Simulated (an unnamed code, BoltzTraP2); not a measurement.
**Ba2SeO (invented, alpha-NaFeO2 type): deformation potentials from strained cells**

What does a small strain do to the gap and valleys of Ba2SeO (invented, alpha-NaFeO2 type)? The cell was relaxed beforehand at this level; its volume lies 1.1 % over that of the starting entry.

Calculated with the unnamed code; DFT PBE, scalar-relativistic, plane waves, PAW.

### 1. The structure

Symmetry: R-3m, No. 166, trigonal system. The conventional cell has a = 4.281 Å, b = 4.281 Å, c = 21.472 Å, α = 90.00°, β = 90.00°, γ = 120.00°. Nearest to O lie 6 Ba at 2.90 Å. Se has 6 Ba at 3.22 Å nearest. Nearest to Ba lie 3 O at 2.90 Å and 3 Se at 3.22 Å. Farther neighbours and most contacts between anions are not listed.

### 2. Tighter thresholds

The runs that follow take small differences, which need a base closer to rest than an ordinary relaxation gives.

input.yaml

```yaml
crystal:
  lattice:
    - [2.1405855767, 1.2358676589, 7.1574698824]
    - [-2.1405855767, 1.2358676589, 7.1574698824]
    - [0.0, -2.4717353178, 7.1574698824]
  atoms:
    - { symbol: O, position: [1.0, 0.0, 0.0] }
    - { symbol: Se, position: [0.5, 0.5, 0.5] }
    - { symbol: Ba, position: [0.263099385, 0.263099385, 0.263099385] }
    - { symbol: Ba, position: [0.736900615, 0.736900615, 0.736900615] }
kpoints:
  mp_grid: { grid: [9, 9, 9] }
hamiltonian:
  xc: pbe
scf:
  occupations: { method: fixed }
output:
  forces: true
  stress: true
  eigenvalues: true
relax:
  adjacent_minimum: "off"
  f_tol: 0.001
  max_steps: 60
  cell: { stress_tol: 0.01 }
```

Run with:

```console
$ dft run input.yaml --threads 2 --pin off --max-ram 5120MiB --backend cpu --events-out ev --progress --plain --runs-dir out
```

Numbers of over 12 decimals in the logs are rounded to 6 here.

What it wrote:

```text
[...]
cell:  # Å, volume = 113.6070 Å³
    - [2.140677, 1.235921, 7.156687]
    - [-2.140677, 1.235921, 7.156687]
    - [0, -2.471841, 7.156687]
  atoms:
    - { symbol: O, position: [1.000000, -1.1102230246251565e-16, -5.551115123125783e-17] }
    - { symbol: Se, position: [0.500000, 0.500000, 0.500000] }
    - { symbol: Ba, position: [0.263085, 0.263085, 0.263085] }
    - { symbol: Ba, position: [0.736915, 0.736915, 0.736915] }
[key lines of the parts left out:]
SCF converged after 9 iterations
Free energy (F): -17941.850248 eV
Fermi energy:    7.544706 eV
P = ⅓ Tr σ = -0.0016 GPa (-0.016 kbar)
```

The job ended after 18 s (2 threads of Intel Xeon 6975P-C (Granite Rapids), shared host; peak memory 0.62 GiB; 35 s of CPU time).

Little changed from the start: no atom moved by 0.005 Å and no cell edge by 0.1 %.

This step gave:

| Item | Value |
| --- | --- |
| free energy | -17941.8502 eV |
| pressure | -0.001617 GPa |
| energy per atom | -4485.4626 eV |
| volume per atom | 28.40 Å³ |
| VBM k | 0, 0, 0 |
| CBM k | 0.1111, -0.4444, -0.4444 |
| gap on the ground-state mesh | 1.824 eV |
| direct gap on the ground-state mesh | 2.051 eV |

### 3. Curvature at the band edges

The curvature is taken from levels at small steps around each extremum, in 13 directions and at two step lengths.

input.yaml

```yaml
crystal:
  lattice:
    - [2.1406771205, 1.2359205117, 7.15668661]
    - [-2.1406771205, 1.2359205117, 7.15668661]
    - [0.0, -2.4718410235, 7.15668661]
  atoms:
    - { symbol: O, position: [1.0, 0.0, 0.0] }
    - { symbol: Se, position: [0.5, 0.5, 0.5] }
    - { symbol: Ba, position: [0.2630849788, 0.2630849788, 0.2630849788] }
    - { symbol: Ba, position: [0.7369150212, 0.7369150212, 0.7369150212] }
kpoints:
  mp_grid: { grid: [9, 9, 9] }
hamiltonian:
  xc: pbe
scf:
  occupations: { method: gaussian, width: 0.01 }
  n_extra_bands: 10
output:
  eigenvalues: true
  eigenstates:
    kpoints:
      - [0.0, -0.5, -0.5]
      - [0.002725595, -0.502725595, -0.5]
      - [0.001573623, -0.498426377, -0.503147246]
      - [0.009112176, -0.490887824, -0.490887824]
      - [0.003040006, -0.500814567, -0.502225439]
      - [0.000814567, -0.503040006, -0.497774561]
      - [0.008370568, -0.495484005, -0.493556718]
      - [-0.004515995, -0.508370568, -0.506443282]
      [... 151 more points cut here ...]
checkpoint:
  read: start.run
  write: ck
  compress: false
  write_wavefunctions: false
  write_every: 100000
```

What it wrote:

```text
Warning: checkpoint.read: basis.xc_grid differs: saved 2, current 1 (points along each axis for each point of the dense box; where the key is left out runs that use forces, runs that use the stress, dielectric runs by a finite field, finite-displacement phonons, runs of phonons.displacement_patterns under a GGA or a meta-GGA, phonons by method: dfpt, dielectric runs by the response, runs on support functions, runs on [...]
[...]
--- Band table (eV; the first three rows and the last of 85) ---
  k-point 0: bands = [... 17 lower, 6.0793, 7.0897, 7.5447, 7.5447, 10.3759, 11.3459, 11.3459, 11.4104, ... 6 higher]
  k-point 1: bands = [... 17 lower, 6.1784, 6.9341, 7.2031, 7.4711, 10.6828, 11.0663, 11.6007, 11.7387, ... 6 higher]
  k-point 2: bands = [... 17 lower, 6.2683, 6.6825, 6.8743, 7.3113, 10.6038, 11.2541, 11.8620, 12.2387, ... 6 higher]
  k-point 84: bands = [... 17 lower, 6.2092, 6.5512, 7.1767, 7.3125, 10.3907, 11.5768, 11.9257, 11.9973, ... 6 higher]
[key lines of the parts left out:]
SCF converged after 7 iterations
Free energy (F): -17941.850283 eV
Fermi energy:    8.456876 eV
```

Run time: 8.8 s. Hardware: 2 threads; peak memory 0.62 GiB.

Numbers from this step:

* free energy: -17941.8503 eV
* gap: 1.789 eV
* least direct gap at the extrema: 2.015 eV

Principal masses from central differences at 0.008 and 0.03 1/Å; none where several bands meet, where no mass tensor could be fitted or where the gap at the point is too small for a parabola. Band extrema:

| band | point | k1 | k2 | k3 | valleys in the zone | degeneracy | E - E_VBM (eV) | direct gap there (eV) | m1 (m_e) | m2 (m_e) | m3 (m_e) | DOS mass of one valley (m_e) | conductivity mass (m_e) | non-parabolicity (1/eV) |
| --- | --- | --- | --- | --- | --- | --- | --- | --- | --- | --- | --- | --- | --- | --- |
| conduction | F | 0 | -0.5 | -0.5 | 3 | 1 | 1.789 | 2.015 | 0.319 | 0.395 | 1.41 | 0.562 | 0.47 | - |
| valence | Γ | 0 | 0 | 0 | 1 | 2 | 0 | 2.831 | - | - | - | - | - | - |
| valence | F | 0 | -0.5 | -0.5 | 3 | 1 | -0.2262 | 2.015 | - | - | - | - | - | - |

The refined gap is 1.789 eV, 35 meV under the value on the ground-state mesh, which misses an extremum. Spin–orbit coupling is left out, and with these heavy atoms it can move the edges and change the masses.

### 4. Strained cell: uniform, +0.5 %

Uniform scaling of the cell gives the volume potentials and the stiffness against it.

The cell differs from the one that the last finished run ended in (a 7.572 → 7.609 Å, b 7.572 → 7.609 Å, c 7.572 → 7.609 Å).

input.yaml

```yaml
crystal:
  lattice:
    - [2.1513805061, 1.2421001143, 7.192470043]
    - [-2.1513805061, 1.2421001143, 7.192470043]
    - [0.0, -2.4842002286, 7.192470043]
  atoms:
    - { symbol: O, position: [1.0, 0.0, 0.0] }
    - { symbol: Se, position: [0.5, 0.5, 0.5] }
    - { symbol: Ba, position: [0.2630849788, 0.2630849788, 0.2630849788] }
    - { symbol: Ba, position: [0.7369150212, 0.7369150212, 0.7369150212] }
kpoints:
  mp_grid: { grid: [6, 6, 6] }
hamiltonian:
  xc: pbe
scf:
  occupations: { method: gaussian, width: 0.01 }
  n_extra_bands: 8
output:
  forces: true
  stress: true
  eigenvalues: true
  eigenstates:
    kpoints: [[0.0, 0.5, 0.5], [0.5, 0.0, 0.5], [0.5, 0.5, 0.0], [0.0, 0.0, 0.0]]
  write_potential: true
  volumetric_format: npy
relax:
  adjacent_minimum: "off"
  f_tol: 0.002
  max_steps: 30
```

What it wrote:

```text
[...]
--- Relaxed structure (3 steps of the walk, 2 accepted, 0 SCFs on fresh bases) ---
  F+E_penalty+E_count = -17941.84621075 eV   max|allowed force component| = 2.624e-5 eV/Å
  atoms:
    - { symbol: O, position: [1.0, 5.551115123125783e-17, 0.0] }
    - { symbol: Se, position: [0.5, 0.5, 0.5] }
    - { symbol: Ba, position: [0.262912, 0.262912, 0.262912] }
    - { symbol: Ba, position: [0.737088, 0.737088, 0.737088] }
[key lines of the parts left out:]
SCF converged after 6 iterations
Free energy (F): -17941.846211 eV
Fermi energy:    8.283535 eV
P = ⅓ Tr σ = -0.6737 GPa (-6.737 kbar)
```

Elapsed: 6.5 s, on 2 threads; peak memory 0.54 GiB; 12 s of CPU time.

Hardly anything moved in the relaxation; the energy changed by under 0.2 meV an atom.

From the run's Fermi level; bands 1 to 21 are filled. Levels at the listed points:

| k1 | k2 | k3 | band 19 (eV) | band 20 (eV) | band 21 (eV) | band 22 (eV) | band 23 (eV) | band 24 (eV) |
| --- | --- | --- | --- | --- | --- | --- | --- | --- |
| 0 | 0.5 | 0.5 | -1.545 | -1.385 | -1.134 | 0.9073 | 3.784 | 4.088 |
| 0.5 | 0 | 0.5 | -1.545 | -1.385 | -1.134 | 0.9073 | 3.784 | 4.088 |
| 0.5 | 0.5 | 0 | -1.545 | -1.385 | -1.134 | 0.9073 | 3.784 | 4.088 |
| 0 | 0 | 0 | -1.345 | -0.9073 | -0.9073 | 1.865 | 2.893 | 2.893 |

The pressure is -0.67 GPa.

### 5. Strained cell: uniform, -0.5 %

The same strain reversed: the difference of the two runs gives the linear term.

The cell differs from the one that the last finished run ended in (a 7.609 → 7.534 Å, b 7.609 → 7.534 Å, c 7.609 → 7.534 Å).

input.yaml: that of step 4 with these lines changed.

```diff
@@ -2,5 +2,5 @@
   lattice:
-    - [2.1513805061, 1.2421001143, 7.192470043]
-    - [-2.1513805061, 1.2421001143, 7.192470043]
-    - [0.0, -2.4842002286, 7.192470043]
+    - [2.1299737349, 1.2297409092, 7.1209031769]
+    - [-2.1299737349, 1.2297409092, 7.1209031769]
+    - [0.0, -2.4594818184, 7.1209031769]
   atoms:
```

What it wrote:

```text
[...]
Crystal: 4 atoms, lattice volume = 111.911 Å³
Basis set: ecut = 420 eV, 2165 PW (Γ), FFT grids on a1−a2, a2, −a2+a3, exchange–correlation on 60×108×60 points (8 copies of the dense FFT grid, shifted against one another)
Bands: 29, of which v1, the nominal top of the filled ones, is band 21 counted from 1 (20 counted from 0)
Symmetry: 12 space group operations
[...]
--- Relaxed structure (3 steps of the walk, 2 accepted, 0 SCFs on fresh bases) ---
  F+E_penalty+E_count = -17941.84601461 eV   max|allowed force component| = 1.816e-4 eV/Å
  atoms:
    - { symbol: O, position: [1.0, 5.551115123125783e-17, 5.551115123125783e-17] }
    - { symbol: Se, position: [0.5, 0.5, 0.500000] }
    - { symbol: Ba, position: [0.263256, 0.263256, 0.263256] }
    - { symbol: Ba, position: [0.736744, 0.736744, 0.736744] }
[key lines of the parts left out:]
SCF converged after 6 iterations
Free energy (F): -17941.846015 eV
Fermi energy:    8.598440 eV
P = ⅓ Tr σ = 0.7249 GPa (7.249 kbar)
```

Run time: 6.2 s. Hardware: 2 threads; peak memory 0.54 GiB; 12 s of CPU time.

No atom moved by 0.005 Å in the relaxation.

From the run's Fermi level; bands 1 to 21 are filled. Levels at the listed points:

| k1 | k2 | k3 | band 19 (eV) | band 20 (eV) | band 21 (eV) | band 22 (eV) | band 23 (eV) | band 24 (eV) |
| --- | --- | --- | --- | --- | --- | --- | --- | --- |
| 0 | 0.5 | 0.5 | -1.518 | -1.374 | -1.107 | 0.8808 | 3.889 | 4.202 |
| 0.5 | 0 | 0.5 | -1.518 | -1.374 | -1.107 | 0.8808 | 3.889 | 4.202 |
| 0.5 | 0.5 | 0 | -1.518 | -1.374 | -1.107 | 0.8808 | 3.889 | 4.202 |
| 0 | 0 | 0 | -1.353 | -0.8808 | -0.8808 | 2.009 | 2.92 | 2.92 |

The pressure is 0.72 GPa.

### 6. Strained cell: along x, +0.5 %

A stretch along x gives the potentials and stresses for that axis.

The cell differs from the one that the last finished run ended in (a 7.534 → 7.575 Å, b 7.534 → 7.575 Å, c 7.534 → 7.572 Å).

input.yaml: that of step 5 with these lines changed.

```diff
@@ -2,5 +2,5 @@
   lattice:
-    - [2.1299737349, 1.2297409092, 7.1209031769]
-    - [-2.1299737349, 1.2297409092, 7.1209031769]
-    - [0.0, -2.4594818184, 7.1209031769]
+    - [2.1513805061, 1.2359205117, 7.15668661]
+    - [-2.1513805061, 1.2359205117, 7.15668661]
+    - [0.0, -2.4718410235, 7.15668661]
   atoms:
```

What it wrote:

```text
[...]
Crystal: 4 atoms, lattice volume = 114.175 Å³
Basis set: ecut = 420 eV, 2221 PW (Γ), FFT grids on a1−a2, a2, −a2+a3, exchange–correlation on 60×108×60 points (8 copies of the dense FFT grid, shifted against one another)
Bands: 29, of which v1, the nominal top of the filled ones, is band 21 counted from 1 (20 counted from 0)
Symmetry: 4 space group operations
[...]
--- Relaxed structure (3 steps of the walk, 3 accepted, 0 SCFs on fresh bases) ---
  F+E_penalty+E_count = -17941.84926235 eV   max|allowed force component| = 8.690e-4 eV/Å
  atoms:
    - { symbol: O, position: [1.0, 0.0, 5.551115123125783e-17] }
    - { symbol: Se, position: [0.5, 0.5, 0.5] }
    - { symbol: Ba, position: [0.261826, 0.261826, 0.265472] }
    - { symbol: Ba, position: [0.738174, 0.738174, 0.734528] }
[key lines of the parts left out:]
SCF converged after 6 iterations
Free energy (F): -17941.849262 eV
Fermi energy:    8.384583 eV
P = ⅓ Tr σ = -0.2253 GPa (-2.253 kbar)
```

Elapsed: 12 s, on 2 threads; peak memory 0.61 GiB.

The steps of the relaxation:

| step | energy less that of the first step (eV) | largest force component (eV/Å) |
| --- | --- | --- |
| 1 | 0.0000 | 0.0159 |
| 2 | -0.0001 | 0.0227 |
| 3 | -0.0002 | 0.0009 |

The run keeps the 4 symmetry operations that it works with, so distortions that break them were not tested.

The relaxed structure:

```cif
data_structure
_symmetry_space_group_name_H-M 'P 1'
_symmetry_Int_Tables_number 1
_cell_length_a 7.5746
_cell_length_b 7.5746
_cell_length_c 7.5715
_cell_angle_alpha 32.882
_cell_angle_beta 32.882
_cell_angle_gamma 33.001
_cell_volume 114.17
loop_
_atom_site_label
_atom_site_type_symbol
_atom_site_fract_x
_atom_site_fract_y
_atom_site_fract_z
_atom_site_occupancy
O1 O 0.00000 0.00000 0.00000 1
Se2 Se 0.50000 0.50000 0.50000 1
Ba3 Ba 0.26183 0.26183 0.26547 1
Ba4 Ba 0.73817 0.73817 0.73453 1
```

From the run's Fermi level; bands 1 to 21 are filled. Levels at the listed points:

| k1 | k2 | k3 | band 19 (eV) | band 20 (eV) | band 21 (eV) | band 22 (eV) | band 23 (eV) | band 24 (eV) |
| --- | --- | --- | --- | --- | --- | --- | --- | --- |
| 0 | 0.5 | 0.5 | -1.536 | -1.38 | -1.12 | 0.9064 | 3.823 | 4.131 |
| 0.5 | 0 | 0.5 | -1.536 | -1.38 | -1.12 | 0.9064 | 3.823 | 4.131 |
| 0.5 | 0.5 | 0 | -1.523 | -1.375 | -1.141 | 0.8922 | 3.835 | 4.125 |
| 0 | 0 | 0 | -1.342 | -0.9146 | -0.8922 | 1.922 | 2.88 | 2.913 |

First to last step the energy falls by 0.000 eV; the largest move, 0.009 Å, is that of Ba4 and 1 other atom alike.

### 7. Strained cell: along x, -0.5 %

The same strain reversed: the difference of the two runs gives the linear term.

The cell differs from the one that the last finished run ended in (γ 33.0 → 32.7°; other edges change by under 0.2 %).

input.yaml: that of step 6 with these lines changed.

```diff
@@ -2,4 +2,4 @@
   lattice:
-    - [2.1513805061, 1.2359205117, 7.15668661]
-    - [-2.1513805061, 1.2359205117, 7.15668661]
+    - [2.1299737349, 1.2359205117, 7.15668661]
+    - [-2.1299737349, 1.2359205117, 7.15668661]
     - [0.0, -2.4718410235, 7.15668661]
```

What it wrote:

```text
[...]
Crystal: 4 atoms, lattice volume = 113.039 Å³
Basis set: ecut = 420 eV, 2201 PW (Γ), FFT grids on a1−a2, a2, −a2+a3, exchange–correlation on 60×108×60 points (8 copies of the dense FFT grid, shifted against one another)
Bands: 29, of which v1, the nominal top of the filled ones, is band 21 counted from 1 (20 counted from 0)
Symmetry: 4 space group operations
[...]
--- Relaxed structure (4 steps of the walk, 4 accepted, 0 SCFs on fresh bases) ---
  F+E_penalty+E_count = -17941.84923935 eV   max|allowed force component| = 8.933e-5 eV/Å
  atoms:
    - { symbol: O, position: [1.0, 5.551115123125783e-17, 5.551115123125783e-17] }
    - { symbol: Se, position: [0.500000, 0.500000, 0.5] }
    - { symbol: Ba, position: [0.264315, 0.264315, 0.260722] }
    - { symbol: Ba, position: [0.735685, 0.735685, 0.739278] }
[key lines of the parts left out:]
SCF converged after 6 iterations
Free energy (F): -17941.849239 eV
Fermi energy:    8.499245 eV
P = ⅓ Tr σ = 0.2360 GPa (2.360 kbar)
```

Run time: 15 s. Hardware: 2 threads; peak memory 0.6 GiB.

Step by step:

| step | energy less that of the first step (eV) | largest force component (eV/Å) |
| --- | --- | --- |
| 1 | 0.0000 | 0.0158 |
| 2 | -0.0001 | 0.0192 |
| 3 | -0.0001 | 0.0028 |
| 4 | -0.0001 | 0.0001 |

Forces are held to the 4 operations that the run works with; a distortion that breaks them can't arise in this run.

Final coordinates:

```xyz
4
Lattice="2.1300 1.2359 7.1567 -2.1300 1.2359 7.1567 0.0000 -2.4718 7.1567" Properties=species:S:1:pos:R:3 pbc="T T T"
O     2.1300    1.2359    7.1567
Se    0.0000    0.0000   10.7350
Ba    0.0000    0.0089    5.6491
Ba    0.0000   -0.0089   15.8209
```

From the run's Fermi level; bands 1 to 21 are filled. Levels at the listed points:

| k1 | k2 | k3 | band 19 (eV) | band 20 (eV) | band 21 (eV) | band 22 (eV) | band 23 (eV) | band 24 (eV) |
| --- | --- | --- | --- | --- | --- | --- | --- | --- |
| 0 | 0.5 | 0.5 | -1.532 | -1.384 | -1.125 | 0.8782 | 3.844 | 4.155 |
| 0.5 | 0 | 0.5 | -1.532 | -1.384 | -1.125 | 0.8782 | 3.844 | 4.155 |
| 0.5 | 0.5 | 0 | -1.546 | -1.389 | -1.103 | 0.8921 | 3.833 | 4.163 |
| 0 | 0 | 0 | -1.361 | -0.901 | -0.8781 | 1.945 | 2.895 | 2.93 |

### 8. Strained cell: along z, +0.5 %

A stretch along z gives the potentials and stresses for that axis.

The cell differs from the one that the last finished run ended in (a 7.569 → 7.605 Å, b 7.569 → 7.605 Å, c 7.572 → 7.605 Å).

input.yaml: that of step 7 with these lines changed.

```diff
@@ -2,5 +2,5 @@
   lattice:
-    - [2.1299737349, 1.2359205117, 7.15668661]
-    - [-2.1299737349, 1.2359205117, 7.15668661]
-    - [0.0, -2.4718410235, 7.15668661]
+    - [2.1406771205, 1.2359205117, 7.192470043]
+    - [-2.1406771205, 1.2359205117, 7.192470043]
+    - [0.0, -2.4718410235, 7.192470043]
   atoms:
```

What it wrote:

```text
[...]
Crystal: 4 atoms, lattice volume = 114.175 Å³
Basis set: ecut = 420 eV, 2209 PW (Γ), FFT grids on a1−a2, a2, −a2+a3, exchange–correlation on 60×108×60 points (8 copies of the dense FFT grid, shifted against one another)
Bands: 29, of which v1, the nominal top of the filled ones, is band 21 counted from 1 (20 counted from 0)
Symmetry: 12 space group operations
[...]
--- Relaxed structure (3 steps of the walk, 2 accepted, 0 SCFs on fresh bases) ---
  F+E_penalty+E_count = -17941.84910796 eV   max|allowed force component| = 1.072e-4 eV/Å
  atoms:
    - { symbol: O, position: [1.0, 5.551115123125783e-17, 0.0] }
    - { symbol: Se, position: [0.5, 0.5, 0.5] }
    - { symbol: Ba, position: [0.262984, 0.262984, 0.262984] }
    - { symbol: Ba, position: [0.737016, 0.737016, 0.737016] }
[key lines of the parts left out:]
SCF converged after 6 iterations
Free energy (F): -17941.849108 eV
Fermi energy:    8.394355 eV
P = ⅓ Tr σ = -0.2338 GPa (-2.338 kbar)
```

Run time: 6.1 s. Hardware: 2 threads; peak memory 0.53 GiB; 12 s of CPU time.

(Continued in part 2 of 2.)

[Launcher and loader lines and one remark on files are left out of these logs.]

[Logs are printed without paths, hosts, clocks, repeated set-up lines and the standing remarks that a program may print on its own settings, such as how far it seeks lower states.]

[Hosts, paths, dates, database ids (printed as entryN), source tags and the programs' standing remarks are cut or masked in the printed files.]
